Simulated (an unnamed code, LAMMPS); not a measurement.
**A faulty run on aqueous N(CH3)4+ and triflate, 2.8 mol of salt per kg of water at 300 K (85 atoms)**

Program: the unnamed code. The cell: 5 C, 1 N, 52 H, 23 O, 1 S and 3 F.

The input, input.yaml:

```yaml
crystal:
  lattice:
    - [9.54848, 0.0, 0.0]
    - [0.0, 9.54848, 0.0]
    - [0.0, 0.0, 9.54848]
  atoms:
    - { symbol: C, position: [0.47267, 0.71626, 0.41516] }
    - { symbol: "N", position: [0.53159, 0.69422, 0.5592] }
    - { symbol: C, position: [0.56577, 0.54428, 0.57309] }
    - { symbol: C, position: [0.41639, 0.7233, 0.66362] }
    - { symbol: C, position: [0.66448, 0.78146, 0.59118] }
    - { symbol: H, position: [0.40486, 0.62466, 0.39225] }
    - { symbol: H, position: [0.42678, 0.81959, 0.41012] }
    - { symbol: H, position: [0.5562, 0.71412, 0.33942] }
    - { symbol: H, position: [0.47085, 0.4773, 0.58105] }
    - { symbol: H, position: [0.62814, 0.50696, 0.48472] }
    - { symbol: H, position: [0.62718, 0.52692, 0.6716] }
    - { symbol: H, position: [0.33366, 0.64258, 0.64147] }
    - { symbol: H, position: [0.38667, 0.83741, 0.65123] }
    - { symbol: H, position: [0.45673, 0.70769, 0.76962] }
    - { symbol: H, position: [0.6457, 0.8943, 0.57437] }
    - { symbol: H, position: [0.73867, 0.7263, 0.52533] }
    - { symbol: H, position: [0.69736, 0.76724, 0.69705] }
    - { symbol: O, position: [0.34824, 0.89147, 0.04894] }
    [... 61 atom lines left out ...]
    - { symbol: O, position: [0.48117, 0.63511, 0.03555] }
    - { symbol: H, position: [0.45391, 0.73602, 0.02897] }
    - { symbol: H, position: [0.5756, 0.6273, 0.08016] }
    - { symbol: O, position: [0.98717, 0.74097, 0.66602] }
    - { symbol: H, position: [0.95242, 0.6512, 0.70726] }
    - { symbol: H, position: [0.02479, 0.723, 0.56995] }
kpoints:
  mp_grid: { grid: [1, 1, 1] }
hamiltonian:
  xc: pbe
  dispersion: d3bj
scf:
  occupations: { method: gaussian, width: 0.025 }
  eigensolver:
    kind:
      support_functions: { accuracy: low, density_matrix: { truncated: {} } }
  max_iter: 75
output:
  forces: true
  eigenvalues: true
  populations: true
```

Started as:

```bash
dft run input.yaml --threads 4 --pin off --max-ram 8192MiB --backend cpu --events-out ev --progress --plain --runs-dir out
```

Log:

```text
Error: 2 input errors — fix all and re-run
  1. scf.eigensolver.kind.support_functions.density_matrix.truncated with output.eigenvalues: true / output.band_residual_tolerance — output.eigenvalues: true solves for levels over bands that are not computed with a truncated density matrix; leave output.eigenvalues out, or use density_matrix: full
  2. scf.eigensolver.kind.support_functions.density_matrix.truncated with output.populations / output.dos.projected / output.hubbard — populations and occupation matrices are of bands that are not computed with a truncated density matrix; use density_matrix: full
```

It took 0.03 s on 4 threads of Arm Neoverse V1, shared host; peak memory 0.032 GiB.

What is at fault here, and what would mend it?

Levels asked of a truncated density matrix: support_functions.density_matrix.truncated = {}.

The fix is to ask for no levels or populations, or keep the full density matrix.

The program refused it before any cycle.

[Logs are printed without paths, hosts, clocks, repeated set-up lines and the standing remarks that a program may print on its own settings, such as how far it seeks lower states.]

[Hosts, paths, dates, database ids (printed as entryN), source tags and the programs' standing remarks are cut or masked in the printed files.]
